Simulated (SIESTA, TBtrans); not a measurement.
# Green-function transport: two Na(110) faces with their outer planes 2.6 Å apart, first of a series, part 2 of 3

How does the conductance change along a series of junctions, the first being two Na(110) faces with their outer planes 2.6 Å apart? The current runs along the third cell vector; the first and last atoms are layers of the leads.

SIESTA 5.4.2 and TBtrans 5.4.2; PBE, numerical atomic orbitals (SZP), PseudoDojo norm-conserving files converted to PSML; Green functions with half-infinite leads (the session's first sound run).

So far. Step 2 (Bulk run of the lead): SIESTA lists orbital radii in bohr. The longest on the lead's atoms, 8.81 bohr, is 4.66 Å, so two such orbitals overlap up to 9.32 Å; the nearest atoms of layers two apart are 15.00 Å apart. The projectors of the pseudopotentials let the Hamiltonian reach a little farther than the overlap. Step 3 (The junction at zero bias, case gap 2.6 Å): This run is periodic; the leads' self-energies come in only at the next step.

### Step 4. Transmission at zero bias, case gap 2.6 Å

This step: PBE, numerical atomic orbitals (SZP), PseudoDojo norm-conserving files converted to PSML; Hamiltonian of the periodic cell between leads' self-energies (TBtrans 5.4.2).

T(E) comes from the Green function of the saved Hamiltonian with both leads attached, energy by energy.

File TBT.fdf:

```
TS.Voltage 0 eV
TBT.HS DEV.TSHS
%block TBT.k
  12 0 0 0.0
  0 14 0 0.0
  0 0 1 0.0
%endblock TBT.k
%block TBT.Contour.line
  from -1.02 eV to 1.02 eV
  delta 0.04 eV
  method mid-rule
%endblock TBT.Contour.line
TBT.T.Bulk true
TBT.DOS.Gf true
TBT.T.Eig 0
TBT.Elecs.Eta 0.0001 eV
%include DEV.fdf
```

Launch:

```bash
> OMP_NUM_THREADS=1 mpirun -n 2 tbtrans TBT.fdf > s0.tbt0.out
```

What it wrote:

```text
[set-up: chosen lines alone; mixer, timer, moment and ruler lines and repeats of a warning are left out throughout]
                           *  WELCOME TO TBtrans  *
reinit: Reading from file TBT.fdf
reinit: System Label: DEV
tbt: Number of transport k-points = 86
tbt: Electronic temperature (reference)             =  300.0000 K
tbt: No applied bias
tbt:           >> Electrodes <<
tbt: >> Left
tbt:   Chemical shift                               =    0.000000 eV
tbt:   Electronic temperature                       =  300.000000 K
tbt:   Electrode self-energy imaginary Eta          =  0.1000E-03 eV
tbt: >> Right
tbt:   Chemical shift                               =    0.000000 eV
tbt:   Electronic temperature                       =  300.000000 K
tbt:   Electrode self-energy imaginary Eta          =  0.1000E-03 eV
ts:              >> TBtrans contour <<
 Left principal cell is perfect!
 Right principal cell is perfect!
Region (4): [A]-device
  [ 5 -- 8 ]
  [ 1 -- 4 ]
  [ 5 -- 7 ]
  [ 9 -- 12 ]
  [ 6 -- 8 ]
Region (2): [TRI] device region
tbt: [memory] sum of electrode and sparse: 887.000 kB
tbt: Estimated file size of DEV.TBT.nc: 1.663 MB
[...]
Currents (ensure entire Fermi function window):
Left -> Right, V [V] / I [A]:  0.00000     V /  0.00000     A
Left -> Right, V [V] / P [W]:  0.00000     V /  0.00000     W
```

Run time: 12 s. Hardware: 2 MPI ranks of Arm Neoverse V1, shared host; peak memory 0.17 GiB.

Numbers from this step:

| Item | Value |
| --- | --- |
| transmission at the Fermi level | 0.8283 |
| open channels of the lead | 0.8625 |
| conductance | 0.8251 G₀ |
| conductance per area | 5.13e14 S/m² |
| thermopower | -2.981 μV/K |

One spin. The transmission by energy, zero at the Fermi level:

energy (eV), transmission and a bar from the least value:
```
   -1.000       0.56 
   -0.920       0.59 ##
   -0.800       0.61 ####
   -0.720       0.63 ####
   -0.600       0.66 ######
   -0.520       0.68 ########
   -0.440       0.70 #########
   -0.320       0.73 ###########
   -0.240       0.77 ##############
   -0.160       0.78 ##############
   -0.040       0.81 ################
    0.000       0.83 ##################
    0.040       0.84 ##################
    0.160       0.86 ####################
    0.240       0.88 #####################
    0.320       0.89 ######################
    0.440       0.92 #######################
    0.520       0.95 #########################
    0.600       0.98 ############################
    0.720       1.02 ##############################
    0.800       1.01 #############################
    0.920       0.94 #########################
    1.000       0.87 ####################
```

At the mean Fermi level; k in fractions of b1, b2. Transmission by k, the first 40 of 86 rows:

```
      k1         k2    weight        t
 -0.4167   3.05e-17    0.0119   0.9775
 -0.3333   1.45e-17    0.0119   0.9935
   -0.25   5.60e-18    0.0119   0.9985
 -0.1667   7.25e-18    0.0119   0.9999
-0.08333   3.63e-18    0.0119   0.9997
       0          0  0.005952   0.9993
     0.5  -1.12e-17  0.005952    1.348
 -0.4167    0.07143    0.0119    0.939
 -0.3333    0.07143    0.0119   0.9855
   -0.25    0.07143    0.0119   0.9958
 -0.1667    0.07143    0.0119   0.9992
-0.08333    0.07143    0.0119        1
       0    0.07143    0.0119   0.9997
 0.08333    0.07143    0.0119   0.9997
  0.1667    0.07143    0.0119        1
    0.25    0.07143    0.0119   0.9994
  0.3333    0.07143    0.0119   0.9966
  0.4167    0.07143    0.0119   0.9879
     0.5    0.07143    0.0119    0.955
 -0.4167     0.1429    0.0119  2.41e-5
 -0.3333     0.1429    0.0119   0.9609
   -0.25     0.1429    0.0119   0.9882
 -0.1667     0.1429    0.0119   0.9964
-0.08333     0.1429    0.0119   0.9992
       0     0.1429    0.0119   0.9999
 0.08333     0.1429    0.0119        1
  0.1667     0.1429    0.0119        1
    0.25     0.1429    0.0119   0.9995
  0.3333     0.1429    0.0119   0.9977
  0.4167     0.1429    0.0119   0.9919
     0.5     0.1429    0.0119   0.9735
 -0.4167     0.2143    0.0119   0.9001
 -0.3333     0.2143    0.0119  1.38e-9
   -0.25     0.2143    0.0119   0.9644
 -0.1667     0.2143    0.0119   0.9882
-0.08333     0.2143    0.0119   0.9958
       0     0.2143    0.0119   0.9985
 0.08333     0.2143    0.0119   0.9994
  0.1667     0.2143    0.0119   0.9996
    0.25     0.2143    0.0119   0.9991
```

Mulliken DOS an atom, one spin over height of the atomic layer and energy from the Fermi level.

Values in states/eV, 22 rows by 4 columns, each cell a mean:
```
0.21 0.22 0.22 0.21
0.25 0.29 0.29 0.25
0.22 0.22 0.22 0.22
0.51 0.75 0.75 0.51
0.21 0.22 0.22 0.21
0.20 0.21 0.21 0.20
0.21 0.24 0.24 0.21
0.18 0.18 0.18 0.18
0.18 0.18 0.18 0.18
0.17 0.18 0.18 0.17
0.17 0.18 0.18 0.17
0.17 0.18 0.18 0.17
0.16 0.16 0.16 0.16
0.16 0.17 0.17 0.16
0.16 0.17 0.17 0.16
0.15 0.16 0.16 0.15
0.15 0.15 0.15 0.15
0.14 0.15 0.15 0.14
0.14 0.14 0.14 0.14
0.13 0.14 0.14 0.13
0.14 0.15 0.15 0.14
0.13 0.14 0.14 0.13
```
Columns: height of the atomic layer (Å) from 13.4 to 21.9 (not evenly spaced); rows upwards: energy from the Fermi level (eV) from -1 to 1.

One spin. Open channels of the lead against energy, zero at the Fermi level:

energy (eV), open channels of the lead and a bar from the least value:
```
   -1.000       0.59 
   -0.920       0.64 ###
   -0.880       0.64 ###
   -0.800       0.64 ###
   -0.720       0.65 ####
   -0.640       0.67 #####
   -0.600       0.68 ######
   -0.520       0.71 ########
   -0.440       0.73 #########
   -0.360       0.76 ##########
   -0.320       0.78 ############
   -0.240       0.80 #############
   -0.160       0.80 ##############
   -0.120       0.80 ##############
   -0.040       0.85 ################
    0.000       0.86 #################
    0.040       0.87 ##################
    0.120       0.87 ##################
    0.160       0.90 ###################
    0.240       0.90 ####################
    0.320       0.92 #####################
    0.360       0.92 #####################
    0.440       0.95 #######################
    0.520       0.98 #########################
    0.600       1.02 ###########################
    0.640       1.04 ############################
    0.720       1.06 ##############################
    0.800       1.05 #############################
    0.880       0.97 ########################
    0.920       0.98 #########################
    1.000       0.91 ####################
```

One spin; device region. Density of states, device against energy, zero at the Fermi level; read off at these points:

energy (eV), density of states, device (states/eV) and a bar from the least value:
```
   -1.000       0.53 
   -0.920       0.58 
   -0.800       0.55 
   -0.720       0.55 
   -0.600       0.59 
   -0.520       0.60 
   -0.440       0.61 #
   -0.320       0.67 #
   -0.240       0.68 #
   -0.160       0.65 #
   -0.040       0.70 #
    0.000       0.71 #
    0.040       0.72 #
    0.160       0.71 #
    0.240       0.71 #
    0.320       0.72 #
    0.440       1.12 ####
    0.520       0.85 ##
    0.600       0.84 ##
    0.720       4.64 ##############################
    0.800       0.89 ###
    0.920       1.34 ######
    1.000       0.77 ##
```

The conductance is 0.825 G0. By hand: With G0 = 2e²/h = 77.48 µS, G = 0.825 × 77.48 µS = 63.9 µS, a resistance of 15.6 kΩ a cell. Mott's formula S = −(π²k²T/3e) d ln T/dE has the factor 7.33 µV/K × eV at 300 K; T(−0.05 eV) = 0.8051 and T(+0.05 eV) = 0.8423 give a slope of 0.452 per eV and S ≈ -3.31 µV/K, against -2.98 from the full integral. Per area that is a resistance of 0.00195 Ω µm², or 0.0770 fΩ m² once the contact resistance of the lead's 0.8590 channels (thermal mean) is taken off.

### Step 5. The junction at zero bias, case gap 3.1 Å

This step: PBE, numerical atomic orbitals (SZP), PseudoDojo norm-conserving files converted to PSML; periodic run of the junction (SIESTA 5.4.2).

Changed here: gap 3.1 Å.

File DEV.fdf:

```
SystemLabel DEV
NumberOfAtoms 12
NumberOfSpecies 1
%block ChemicalSpeciesLabel
  1 11 Na
%endblock ChemicalSpeciesLabel
LatticeConstant 1.0 Ang
%block LatticeVectors
  4.200000 0.000000 0.000000
  2.100000 2.969848 0.000000
  0.000000 0.000000 35.768333
%endblock LatticeVectors
AtomicCoordinatesFormat Ang
%block AtomicCoordinatesAndAtomicSpecies
  0.000000 0.000000 1.484924 1
  2.100000 0.000000 4.454773 1
  0.000000 0.000000 7.424621 1
  2.100000 0.000000 10.394470 1
  0.000000 0.000000 13.364318 1
  2.100000 0.000000 16.334167 1
  0.000000 0.000000 19.434167 1
  2.100000 0.000000 22.404015 1
  0.000000 0.000000 25.373864 1
  2.100000 0.000000 28.343712 1
  0.000000 0.000000 31.313561 1
  2.100000 0.000000 34.283409 1
%endblock AtomicCoordinatesAndAtomicSpecies
XC.Functional GGA
XC.Authors PBE
PAO.BasisSize SZP
PAO.EnergyShift 0.01 Ry
PAO.SplitNorm 0.15
Mesh.Cutoff 300 Ry
ElectronicTemperature 300 K
Spin non-polarized
MaxSCFIterations 200
SCF.MustConverge true
SCF.DM.Tolerance 0.0001
SCF.H.Tolerance 0.001 eV
SCF.Mixer.Method Pulay
SCF.Mixer.Weight 0.05
SCF.Mixer.History 10
WriteMullikenPop 1
%block kgrid.MonkhorstPack
  6 0 0 0.0
  0 8 0 0.0
  0 0 2 0.0
%endblock kgrid.MonkhorstPack
%block TS.Elecs
  Left
  Right
%endblock TS.Elecs
%block TS.Elec.Left
  HS ELEC.TSHS
  DM-init bulk
  chemical-potential Left
  semi-inf-direction -A3
  electrode-position 1
  bulk true
  Eta 0.0001 eV
  Out-of-core true
  tbt.Out-of-core false
%endblock TS.Elec.Left
%block TS.Elec.Right
  HS ELEC.TSHS
  DM-init bulk
  chemical-potential Right
  semi-inf-direction +A3
  electrode-position end -1
  bulk true
  Eta 0.0001 eV
  Out-of-core true
  tbt.Out-of-core false
%endblock TS.Elec.Right
%block TS.ChemPots
  Left
  Right
%endblock TS.ChemPots
%block TS.ChemPot.Left
  mu V/2
  contour.eq
    begin
      C-Left
      T-Left
    end
%endblock TS.ChemPot.Left
%block TS.Contour.C-Left
  part circle
  from -80.0 eV + V/2 to -10 kT + V/2
  points 40
  method g-legendre
%endblock TS.Contour.C-Left
%block TS.Contour.T-Left
  part tail
  from prev to inf
  points 10
  method g-fermi
%endblock TS.Contour.T-Left
%block TS.ChemPot.Right
  mu -V/2
  contour.eq
    begin
      C-Right
      T-Right
    end
%endblock TS.ChemPot.Right
%block TS.Contour.C-Right
  part circle
  from -80.0 eV - V/2 to -10 kT - V/2
  points 40
  method g-legendre
%endblock TS.Contour.C-Right
%block TS.Contour.T-Right
  part tail
  from prev to inf
  points 10
  method g-fermi
%endblock TS.Contour.T-Right
TS.Elecs.Neglect.Principal true
TS.Contours.Eq.Pole 2.5 eV
%block TS.Contours.nEq
  neq
%endblock TS.Contours.nEq
%block TS.Contour.nEq.neq
  part line
  from -|V|/2 - 5 kT to |V|/2 + 5 kT
  delta 0.02 eV
  method mid-rule
%endblock TS.Contour.nEq.neq
Diag.ParallelOverK true
SaveElectrostaticPotential true
DM.UseSaveDM true
SolutionMethod diagon
TS.HS.Save true
```

Launch:

```bash
> OMP_NUM_THREADS=1 mpirun -n 2 siesta DEV.fdf > s1.scf0.out
```

What it wrote:

```text
[...]
initatomlists: Number of atoms, orbitals, and projectors:     12    96    96
siesta: k-grid: Number of k-points = 58
Attempting to read DM from file... Failed...
InitMesh: MESH = 40 x 36 x 400 = 576000
[...]
iscf     Eharris(eV)        E_KS(eV)     FreeEng(eV)     dDmax    Ef(eV) dHmax(eV)
[...]
scf:   12   -14918.815162   -14918.815089   -14918.828552  0.001062 -3.235699  0.000867
   scf:   13   -14918.815079   -14918.815084   -14918.828548  0.000228 -3.235380  0.011160
   scf:   14   -14918.815093   -14918.815089   -14918.828552  0.000247 -3.235734  0.000080
   scf:   15   -14918.815089   -14918.815089   -14918.828552  0.000001 -3.235732  0.000015
[...]
SCF Convergence by DM+H criterion
max |DM_out - DM_in|         :     0.0000013816
max |H_out - H_in|      (eV) :     0.0000148878
SCF cycle converged after 15 iterations
siesta:         Total =  -14918.815089
siesta:         Fermi =      -3.235732
Job completed
```

Elapsed: 21 s, on 2 MPI ranks; peak memory 0.53 GiB.

Counted from each run's Fermi level, the end layer's on-site energies lie 0.0012 eV from those of the bulk electrode, a small step on average.

### Step 6. Transmission at zero bias, case gap 3.1 Å

This step: PBE, numerical atomic orbitals (SZP), PseudoDojo norm-conserving files converted to PSML; Hamiltonian of the periodic cell between leads' self-energies (TBtrans 5.4.2).

TBT.fdf is that of step 4.

Launch:

```bash
> OMP_NUM_THREADS=1 mpirun -n 2 tbtrans TBT.fdf > s1.tbt0.out
```

What it wrote:

```text
[set-up: chosen lines alone; mixer, timer, moment and ruler lines and repeats of a warning are left out throughout]
                           *  WELCOME TO TBtrans  *
reinit: Reading from file TBT.fdf
reinit: System Label: DEV
tbt: Number of transport k-points = 86
tbt: Electronic temperature (reference)             =  300.0000 K
tbt: No applied bias
tbt:           >> Electrodes <<
tbt: >> Left
tbt:   Chemical shift                               =    0.000000 eV
tbt:   Electronic temperature                       =  300.000000 K
[...]
tbt:   Chemical shift                               =    0.000000 eV
tbt:   Electronic temperature                       =  300.000000 K
tbt:   Electrode self-energy imaginary Eta          =  0.1000E-03 eV
ts:              >> TBtrans contour <<
 Left principal cell is perfect!
 Right principal cell is perfect!
Region (4): [A]-device
  [ 5 -- 8 ]
  [ 1 -- 4 ]
  [ 5 -- 7 ]
  [ 9 -- 12 ]
  [ 6 -- 8 ]
Region (2): [TRI] device region
tbt: [memory] sum of electrode and sparse: 873.250 kB
tbt: Estimated file size of DEV.TBT.nc: 1.663 MB
[...]
Currents (ensure entire Fermi function window):
Left -> Right, V [V] / I [A]:  0.00000     V /  0.00000     A
Left -> Right, V [V] / P [W]:  0.00000     V /  0.00000     W
```

Run time: 12 s. Hardware: 2 MPI ranks; peak memory 0.18 GiB.

One spin. Transmission against energy, zero at the Fermi level:

| energy (eV) | transmission |
| --- | --- |
| -1.000 | 0.584 |
| -0.920 | 0.626 |
| -0.880 | 0.631 |
| -0.800 | 0.633 |
| -0.720 | 0.644 |
| -0.640 | 0.668 |
| -0.600 | 0.679 |
| -0.520 | 0.703 |
| -0.440 | 0.720 |
| -0.360 | 0.744 |
| -0.320 | 0.768 |
| -0.240 | 0.796 |
| -0.160 | 0.799 |
| -0.120 | 0.800 |
| -0.040 | 0.843 |
| 0.000 | 0.857 |
| 0.040 | 0.868 |
| 0.120 | 0.871 |
| 0.160 | 0.886 |
| 0.240 | 0.894 |
| 0.320 | 0.913 |
| 0.360 | 0.918 |
| 0.440 | 0.942 |
| 0.520 | 0.976 |
| 0.600 | 1.01 |
| 0.640 | 1.03 |
| 0.720 | 1.06 |
| 0.800 | 1.05 |
| 0.880 | 0.965 |
| 0.920 | 0.969 |
| 1.000 | 0.903 |

The conductance is 0.853 G0, 3.4 % over that of the case gap 2.6 Å. Per area that is a resistance of 0.00189 Ω µm².

### Step 7. Self-consistent junction, 0 V, case gap 3.6 Å

This step: PBE, numerical atomic orbitals (SZP), PseudoDojo norm-conserving files converted to PSML; periodic run of the junction (SIESTA 5.4.2).

Changed here: gap 3.6 Å.

Changes to DEV.fdf since step 5:

```diff
@@ -10,3 +10,3 @@
   2.100000 2.969848 0.000000
-  0.000000 0.000000 35.768333
+  0.000000 0.000000 36.268333
 %endblock LatticeVectors
@@ -20,8 +20,8 @@
   2.100000 0.000000 16.334167 1
-  0.000000 0.000000 19.434167 1
-  2.100000 0.000000 22.404015 1
-  0.000000 0.000000 25.373864 1
-  2.100000 0.000000 28.343712 1
-  0.000000 0.000000 31.313561 1
-  2.100000 0.000000 34.283409 1
+  0.000000 0.000000 19.934167 1
+  2.100000 0.000000 22.904015 1
+  0.000000 0.000000 25.873864 1
+  2.100000 0.000000 28.843712 1
+  0.000000 0.000000 31.813561 1
+  2.100000 0.000000 34.783409 1
 %endblock AtomicCoordinatesAndAtomicSpecies
```

Launch:

```bash
> OMP_NUM_THREADS=1 mpirun -n 2 siesta DEV.fdf > s2.scf0.out
```

What it wrote:

```text
[...]
initatomlists: Number of atoms, orbitals, and projectors:     12    96    96
siesta: k-grid: Number of k-points = 58
Attempting to read DM from file... Failed...
InitMesh: MESH = 40 x 36 x 400 = 576000
[...]
iscf     Eharris(eV)        E_KS(eV)     FreeEng(eV)     dDmax    Ef(eV) dHmax(eV)
[...]
scf:   12   -14918.744836   -14918.745319   -14918.760332  0.000434 -3.225832  0.079420
   scf:   13   -14918.745560   -14918.745539   -14918.760551  0.000452 -3.225550  0.004277
   scf:   14   -14918.745537   -14918.745540   -14918.760547  0.000059 -3.225684  0.015796
   scf:   15   -14918.745533   -14918.745538   -14918.760551  0.000044 -3.225726  0.000254
[...]
SCF Convergence by DM+H criterion
max |DM_out - DM_in|         :     0.0000439622
max |H_out - H_in|      (eV) :     0.0002535429
SCF cycle converged after 15 iterations
siesta:         Total =  -14918.745538
siesta:         Fermi =      -3.225726
Job completed
```

Elapsed: 21 s, on 2 MPI ranks; peak memory 0.53 GiB.

Counted from each run's Fermi level, the end layer's on-site energies lie 8.0e-4 eV from those of the bulk electrode, a small step on average.

### Step 8. Transmission at zero bias, case gap 3.6 Å

This step: PBE, numerical atomic orbitals (SZP), PseudoDojo norm-conserving files converted to PSML; Hamiltonian of the periodic cell between leads' self-energies (TBtrans 5.4.2).

TBT.fdf is that of step 6.

Launch:

```bash
> OMP_NUM_THREADS=1 mpirun -n 2 tbtrans TBT.fdf > s2.tbt0.out
```

What it wrote:

```text
[set-up: chosen lines alone; mixer, timer, moment and ruler lines and repeats of a warning are left out throughout]
                           *  WELCOME TO TBtrans  *
reinit: Reading from file TBT.fdf
reinit: System Label: DEV
tbt: Number of transport k-points = 86
tbt: Electronic temperature (reference)             =  300.0000 K
tbt: No applied bias
tbt:           >> Electrodes <<
tbt: >> Left
tbt:   Chemical shift                               =    0.000000 eV
tbt:   Electronic temperature                       =  300.000000 K
[...]
tbt:   Chemical shift                               =    0.000000 eV
tbt:   Electronic temperature                       =  300.000000 K
tbt:   Electrode self-energy imaginary Eta          =  0.1000E-03 eV
ts:              >> TBtrans contour <<
 Left principal cell is perfect!
 Right principal cell is perfect!
Region (4): [A]-device
  [ 5 -- 8 ]
  [ 1 -- 4 ]
  [ 5 -- 6 ]
  [ 9 -- 12 ]
  [ 7 -- 8 ]
Region (3): [TRI] device region
tbt: [memory] sum of electrode and sparse: 851.375 kB
tbt: Estimated file size of DEV.TBT.nc: 1.663 MB
[...]
Currents (ensure entire Fermi function window):
Left -> Right, V [V] / I [A]:  0.00000     V /  0.00000     A
Left -> Right, V [V] / P [W]:  0.00000     V /  0.00000     W
```

Run time: 12 s. Hardware: 2 MPI ranks; peak memory 0.18 GiB.

One spin. The transmission by energy, zero at the Fermi level:

energy (eV), transmission and a bar from the least value:
```
   -1.000      0.487 
   -0.920      0.511 ##
   -0.800      0.542 ####
   -0.720      0.557 #####
   -0.600      0.587 #######
   -0.520      0.609 ########
   -0.440      0.626 #########
   -0.320      0.659 ############
   -0.240      0.686 #############
   -0.160      0.705 ###############
   -0.040      0.734 #################
    0.000      0.749 ##################
    0.040      0.761 ##################
    0.160      0.788 ####################
    0.240      0.806 #####################
    0.320      0.822 ######################
    0.440      0.852 ########################
    0.520      0.875 ##########################
    0.600      0.901 ############################
    0.720      0.934 ##############################
    0.800      0.921 #############################
    0.920      0.870 ##########################
    1.000      0.807 #####################
```

The conductance is 0.748 G0, 9.4 % under that of the case gap 2.6 Å. Per area that is a resistance of 0.00215 Ω µm², or 0.279 fΩ m² once the contact resistance of the lead's 0.8590 channels (thermal mean) is taken off.

[end of part 2 of 3]

[Logs are printed without paths, hosts, clocks, repeated set-up lines and the standing remarks that a program may print on its own settings, such as how far it seeks lower states.]

[Hosts, paths, dates, database ids (printed as entryN), source tags and the programs' standing remarks are cut or masked in the printed files.]

[The hand estimate by Mott's formula is printed only where it lies within 25 % of the full integral.]
